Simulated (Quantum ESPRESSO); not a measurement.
# 1T-CdI2, 1 layer: a series in biaxial strain, part 2 of 7

What law, if any, do the results for 1T-CdI2, 1 layer follow against biaxial strain?

Quantum ESPRESSO 7.5; plane-wave DFT, PBE, GBRV ultrasoft pseudopotentials.

So far. Step 2 (Variable-cell relaxation of the reference):  The last row is no step: it is a fresh SCF in the final cell with a new plane-wave basis, +1 meV from the row before.

## 3. Relaxing the ions, -4 %

m0.relax.in reads:

```
&control
  prefix = 'm0.relax'
  outdir = './out'
  pseudo_dir = './pseudo'
  nstep = 40
  forc_conv_thr = 0.0003
  calculation = 'relax'
  tstress = .true.
/
&system
  ibrav = 0
  nat = 3
  ntyp = 2
  ecutwfc = 50
  ecutrho = 250
  occupations = 'smearing'
  smearing = 'fd'
  degauss = 0.002
/
&electrons
  conv_thr = 1e-09
  mixing_beta = 0.4
  electron_maxstep = 120
  mixing_mode = 'plain'
/
&ions
/
ATOMIC_SPECIES
  I   126.9045  i_pbe_v1.uspp.F.UPF
  Cd  112.4140  cd_pbe_v1.uspp.F.UPF
CELL_PARAMETERS angstrom
  4.14289302432000 0.00000000000000 0.00000000000000
  -2.07144651264000 3.58785060480000 0.00000000000000
  0.00000000000000 0.00000000000000 17.42293265800000
ATOMIC_POSITIONS crystal
  I   0.666666666700 0.333333333300 0.400783092900
  Cd  0.000000000000 0.000000000000 0.500000000000
  I   0.333333333300 0.666666666700 0.599216907100
K_POINTS automatic
  12 12 1 0 0 0
```

The run is started by

```console
> OMP_NUM_THREADS=1 mpirun -n 4 pw.x -nk 4 -in m0.relax.in > m0.relax.out
```

What it wrote:

```text
[banner, memory and clock lines left out]
Program PWSCF v.7.5 starts
[citation notice left out]

[...]
Message from routine setup:
[...]
bravais-lattice index     =            0
     lattice parameter (alat)  =       7.8289  a.u.
     unit-cell volume          =    1747.6559 (a.u.)^3
     number of atoms/cell      =            3
     number of atomic types    =            2
     number of electrons       =        26.00
     number of Kohn-Sham states=           17
     kinetic-energy cutoff     =      50.0000  Ry
     charge density cutoff     =     250.0000  Ry
     scf convergence threshold =      1.0E-09
     mixing beta               =       0.4000
     number of iterations used =            8  plain     mixing
     energy convergence thresh.=      1.0E-04
     force convergence thresh. =      3.0E-04
     Exchange-correlation= SLA  PW   PBE  PBE
                           (   1   4   3   4   0   0   0)
     nstep                     =           40

[...]
PseudoPot. # 1 for I  read from file:
     ./pseudo/i_pbe_v1.uspp.F.UPF
     Pseudo is Ultrasoft + core correction, Zval =  7.0
     Generated by new atomic code, or converted to UPF format
     Using radial grid of  893 points,  6 beta functions with:
                l(1) =   0
                l(2) =   0
                l(3) =   1
                l(4) =   1
                l(5) =   2
                l(6) =   2
     Q(r) pseudized with  8 coefficients,  rinner =    1.500   1.500   1.500
                                                       1.500   1.500

     PseudoPot. # 2 for Cd read from file:
     ./pseudo/cd_pbe_v1.uspp.F.UPF
     Pseudo is Ultrasoft + core correction, Zval = 12.0
     Generated by new atomic code, or converted to UPF format
     Using radial grid of  889 points,  6 beta functions with:
                l(1) =   0
                l(2) =   0
                l(3) =   1
                l(4) =   1
                l(5) =   2
                l(6) =   2
     Q(r) pseudized with  6 coefficients,  rinner =    1.000   1.000   1.000
                                                       1.000   1.000

     atomic species   valence    mass     pseudopotential
     I                 7.00   126.90450     I ( 1.00)
     Cd               12.00   112.41400     Cd( 1.00)

     12 Sym. Ops., with inversion, found

[...]
number of k points=    19  Fermi-Dirac smearing, width (Ry)=  0.0020
[...]
Dense  grid:   116637 G-vectors     FFT dimensions: (  40,  40, 180)

     Smooth grid:    83603 G-vectors     FFT dimensions: (  36,  36, 150)

     Check: negative core charge=   -0.000002

     Initial potential from superposition of free atoms

     starting charge      25.4997, renormalised to      26.0000

     negative rho (up, down):  2.277E-02 0.000E+00
     Starting wfcs are   17 randomized atomic wfcs

     per-process dynamical memory:    85.5 Mb

     Self-consistent Calculation

     iteration #  1     ecut=    50.00 Ry     beta= 0.40
     Davidson diagonalization with overlap
     ethr =  1.00E-02,  avg # of iterations =  4.2

     Threshold (ethr) on eigenvalues was too large:
     Diagonalizing with lowered threshold

     Davidson diagonalization with overlap
     c_bands:  1 eigenvalues not converged
     ethr =  8.10E-05,  avg # of iterations =  6.5

     negative rho (up, down):  2.257E-02 0.000E+00

     total energy              =    -246.14448975 Ry
     estimated scf accuracy    <       0.02745990 Ry

     iteration #  2     ecut=    50.00 Ry     beta= 0.40
[...]
negative rho (up, down):  2.267E-02 0.000E+00

[...]
total energy              =    -246.14826056 Ry
     estimated scf accuracy    <       0.00333305 Ry

     iteration #  3     ecut=    50.00 Ry     beta= 0.40
[...]
negative rho (up, down):  2.286E-02 0.000E+00

[...]
total energy              =    -246.14851163 Ry
     estimated scf accuracy    <       0.00089056 Ry

     iteration #  4     ecut=    50.00 Ry     beta= 0.40
[...]
negative rho (up, down):  2.287E-02 0.000E+00

[...]
total energy              =    -246.14860764 Ry
     estimated scf accuracy    <       0.00006409 Ry

     iteration #  5     ecut=    50.00 Ry     beta= 0.40
[...]
negative rho (up, down):  2.289E-02 0.000E+00

[...]
total energy              =    -246.14863251 Ry
     estimated scf accuracy    <       0.00000621 Ry

     iteration #  6     ecut=    50.00 Ry     beta= 0.40
[...]
negative rho (up, down):  2.289E-02 0.000E+00

[...]
total energy              =    -246.14863447 Ry
     estimated scf accuracy    <       0.00000465 Ry

     iteration #  7     ecut=    50.00 Ry     beta= 0.40
[...]
negative rho (up, down):  2.290E-02 0.000E+00

[...]
total energy              =    -246.14863572 Ry
     estimated scf accuracy    <       0.00000008 Ry

     iteration #  8     ecut=    50.00 Ry     beta= 0.40
[...]
negative rho (up, down):  2.290E-02 0.000E+00

[...]
total energy              =    -246.14863577 Ry
     estimated scf accuracy    <       0.00000009 Ry

     iteration #  9     ecut=    50.00 Ry     beta= 0.40
[...]
negative rho (up, down):  2.290E-02 0.000E+00

[...]
total energy              =    -246.14863580 Ry
     estimated scf accuracy    <          5.4E-09 Ry

     iteration # 10     ecut=    50.00 Ry     beta= 0.40
[...]
negative rho (up, down):  2.289E-02 0.000E+00

[...]
End of self-consistent calculation

          k = 0.0000 0.0000 0.0000 ( 10437 PWs)   bands (ev):

   -14.1176 -13.5767  -9.5423  -9.5423  -9.4188  -9.3227  -9.3227  -5.4776
    -3.0004  -2.1931  -2.1931  -1.8532  -1.8532   1.1575   2.6838   3.6211
     3.8543

          k = 0.0000 0.0962 0.0000 ( 10405 PWs)   bands (ev):

   -14.0794 -13.5642  -9.5357  -9.5277  -9.4102  -9.3250  -9.3221  -5.4637
    -2.9663  -2.5265  -2.2974  -2.1052  -1.8597   1.3824   3.0032   3.6237
     3.9056

[...]
the Fermi energy is    -0.3998 ev

!    total energy              =    -246.14863580 Ry
     estimated scf accuracy    <          4.5E-10 Ry
     smearing contrib. (-TS)   =      -0.00000000 Ry
     internal energy E=F+TS    =    -246.14863580 Ry

     The total energy is F=E-TS. E is the sum of the following terms:
     one-electron contribution =    -492.16040669 Ry
     hartree contribution      =     256.92544101 Ry
     xc contribution           =    -136.27309897 Ry
     ewald contribution        =     125.35942884 Ry

     convergence has been achieved in  10 iterations

     negative rho (up, down):  2.289E-02 0.000E+00

     Forces acting on atoms (cartesian axes, Ry/au):

     atom    1 type  1   force =     0.00000000    0.00000000   -0.01563645
     atom    2 type  2   force =     0.00000000    0.00000000    0.00000000
     atom    3 type  1   force =     0.00000000   -0.00000000    0.01563645

     Total force =     0.022113     Total SCF correction =     0.000045

     Computing stress (Cartesian axis) and pressure

     negative rho (up, down):  2.289E-02 0.000E+00
          total   stress  (Ry/bohr**3)                   (kbar)     P=       11.89
   0.00009452   0.00000000   0.00000000           13.90        0.00        0.00
   0.00000000   0.00009452  -0.00000000            0.00       13.90       -0.00
   0.00000000  -0.00000000   0.00005344            0.00       -0.00        7.86

     BFGS Geometry Optimization
     Energy error            =      4.9E-04 Ry
     Gradient error          =      1.6E-02 Ry/Bohr

     number of scf cycles    =   1
     number of bfgs steps    =   0

     energy             new  =    -246.1486357960 Ry

     new trust radius        =       0.0156364512 bohr
     new conv_thr            =       0.0000000010 Ry

ATOMIC_POSITIONS (crystal)
I                0.6666666667        0.3333333333        0.4003081755
Cd               0.0000000000        0.0000000000        0.5000000000
I                0.3333333333        0.6666666667        0.5996918245

[...]
NEW-OLD atomic charge density approx. for the potential

     Check: negative core charge=   -0.000002

     negative rho (up, down):  2.290E-02 0.000E+00

     per-process dynamical memory:    92.7 Mb

[...]
!    total energy              =    -246.14909602 Ry
[...]
Total force =     0.019522     Total SCF correction =     0.000041
[...]
number of bfgs steps    =   1
[...]
energy             new  =    -246.1490960241 Ry
[...]
WARNING: bfgs curvature condition failed, Theta= 0.906
     new trust radius        =       0.0172000963 bohr
[...]
!    total energy              =    -246.14953656 Ry
[...]
Total force =     0.016711     Total SCF correction =     0.000009
[...]
number of bfgs steps    =   2
[...]
energy             new  =    -246.1495365577 Ry
[...]
new trust radius        =       0.0258001445 bohr
[...]
!    total energy              =    -246.15007087 Ry
[...]
Total force =     0.012589     Total SCF correction =     0.000000
[...]
number of bfgs steps    =   3
[...]
energy             new  =    -246.1500708708 Ry
[...]
new trust radius        =       0.0387002167 bohr
[...]
!    total energy              =    -246.15059517 Ry
[...]
Total force =     0.006619     Total SCF correction =     0.000004
[...]
number of bfgs steps    =   4
[...]
energy             new  =    -246.1505951664 Ry
[...]
new trust radius        =       0.0429082971 bohr
[...]
!    total energy              =    -246.15080282 Ry
[...]
Total force =     0.000267     Total SCF correction =     0.000001
[...]
number of bfgs steps    =   5
[...]
energy             new  =    -246.1508028199 Ry
[...]
new trust radius        =       0.0018061277 bohr
[...]
Self-consistent Calculation

     iteration #  1     ecut=    50.00 Ry     beta= 0.40
     Davidson diagonalization with overlap
     ethr =  1.00E-06,  avg # of iterations =  2.0

     Threshold (ethr) on eigenvalues was too large:
     Diagonalizing with lowered threshold

     Davidson diagonalization with overlap
     ethr =  1.40E-10,  avg # of iterations =  5.6

     negative rho (up, down):  2.284E-02 0.000E+00

     total energy              =    -246.15080315 Ry
     estimated scf accuracy    <       0.00000007 Ry

[...]
iteration #  6     ecut=    50.00 Ry     beta= 0.40
[...]
negative rho (up, down):  2.284E-02 0.000E+00

[...]
End of self-consistent calculation

          k = 0.0000 0.0000 0.0000 ( 10437 PWs)   bands (ev):

   -13.9821 -13.5423  -9.4917  -9.4917  -9.3911  -9.3074  -9.3074  -5.4938
    -3.0903  -2.1032  -2.1032  -1.8101  -1.8101   1.0039   2.7660   3.6371
     3.8877

          k = 0.0000 0.0962 0.0000 ( 10405 PWs)   bands (ev):

   -13.9458 -13.5274  -9.4854  -9.4807  -9.3832  -9.3093  -9.3069  -5.4733
    -3.0537  -2.4292  -2.1969  -2.0664  -1.8247   1.2143   3.0797   3.6484
     3.9419

[...]
the Fermi energy is    -0.4976 ev

!    total energy              =    -246.15080316 Ry
     estimated scf accuracy    <          2.5E-12 Ry
     smearing contrib. (-TS)   =      -0.00000000 Ry
     internal energy E=F+TS    =    -246.15080316 Ry

     The total energy is F=E-TS. E is the sum of the following terms:
     one-electron contribution =    -480.70032369 Ry
     hartree contribution      =     251.20814903 Ry
     xc contribution           =    -136.22488718 Ry
     ewald contribution        =     119.56625868 Ry

     convergence has been achieved in   6 iterations

     negative rho (up, down):  2.284E-02 0.000E+00

     Forces acting on atoms (cartesian axes, Ry/au):

     atom    1 type  1   force =     0.00000000    0.00000000   -0.00000489
     atom    2 type  2   force =     0.00000000    0.00000000    0.00000000
     atom    3 type  1   force =    -0.00000000   -0.00000000    0.00000489

     Total force =     0.000007     Total SCF correction =     0.000004
     SCF correction compared to forces is large: reduce conv_thr to get better values

     Computing stress (Cartesian axis) and pressure

     negative rho (up, down):  2.284E-02 0.000E+00
          total   stress  (Ry/bohr**3)                   (kbar)     P=        5.85
   0.00006223   0.00000000   0.00000000            9.15        0.00        0.00
   0.00000000   0.00006223   0.00000000            0.00        9.15        0.00
   0.00000000   0.00000000  -0.00000508            0.00        0.00       -0.75

     Energy error            =      3.4E-07 Ry
     Gradient error          =      4.9E-06 Ry/Bohr

     bfgs converged in   7 scf cycles and   6 bfgs steps
     (criteria: energy <  1.0E-04 Ry, force <  3.0E-04 Ry/Bohr)

     End of BFGS Geometry Optimization

     Final energy             =    -246.1508031584 Ry

     File ./out/m0.relax.bfgs deleted, as requested
Begin final coordinates

ATOMIC_POSITIONS (crystal)
I                0.6666666667        0.3333333333        0.3964686454
Cd               0.0000000000       -0.0000000000        0.5000000000
I                0.3333333333        0.6666666667        0.6035313546
End final coordinates

[...]
```

The job ended after 2.4 min (4 MPI ranks of Arm Neoverse V1, shared host; peak memory 0.8 GiB; 9.6 min of CPU time).

Step by step:

| step | energy less that of the first step (eV) | largest force (eV/Å) |
| --- | --- | --- |
| 1 | 0.0000 | 0.4020 |
| 2 | -0.0063 | 0.3549 |
| 3 | -0.0123 | 0.3038 |
| 4 | -0.0195 | 0.2289 |
| 5 | -0.0267 | 0.1203 |
| 6 | -0.0295 | 0.0049 |
| 7 | -0.0295 | 0.0001 |

The atoms that moved most (Å):

| atom | dx | dy | dz | length |
| --- | --- | --- | --- | --- |
| I1 | 0.000 | 0.000 | -0.075 | 0.075 |
| I3 | 0.000 | 0.000 | 0.075 | 0.075 |

Final coordinates:

```cif
data_structure
_symmetry_space_group_name_H-M 'P 1'
_symmetry_Int_Tables_number 1
_cell_length_a 4.1429
_cell_length_b 4.1429
_cell_length_c 17.4229
_cell_angle_alpha 90.000
_cell_angle_beta 90.000
_cell_angle_gamma 120.000
_cell_volume 258.98
loop_
_atom_site_label
_atom_site_type_symbol
_atom_site_fract_x
_atom_site_fract_y
_atom_site_fract_z
_atom_site_occupancy
I1 I 0.66667 0.33333 0.39647 1
Cd2 Cd 0.00000 0.00000 0.50000 1
I3 I 0.33333 0.66667 0.60353 1
```

The relaxation lowers the energy by 10 meV an atom.

This step gave:

| Property | Result |
| --- | --- |
| free energy | -3349.0523 eV |
| Fermi energy | -0.4976 eV |

[end of part 2 of 7]

[Logs are printed without paths, hosts, clocks, repeated set-up lines and the standing remarks that a program may print on its own settings, such as how far it seeks lower states.]

[Hosts, paths, dates, database ids (printed as entryN), source tags and the programs' standing remarks are cut or masked in the printed files.]

[Maps of the electrostatic potential energy from the unnamed code leave out the sawtooth potential of an applied field or a dipole correction, so their vacuum need not be flat; planar profiles and work functions include it.]
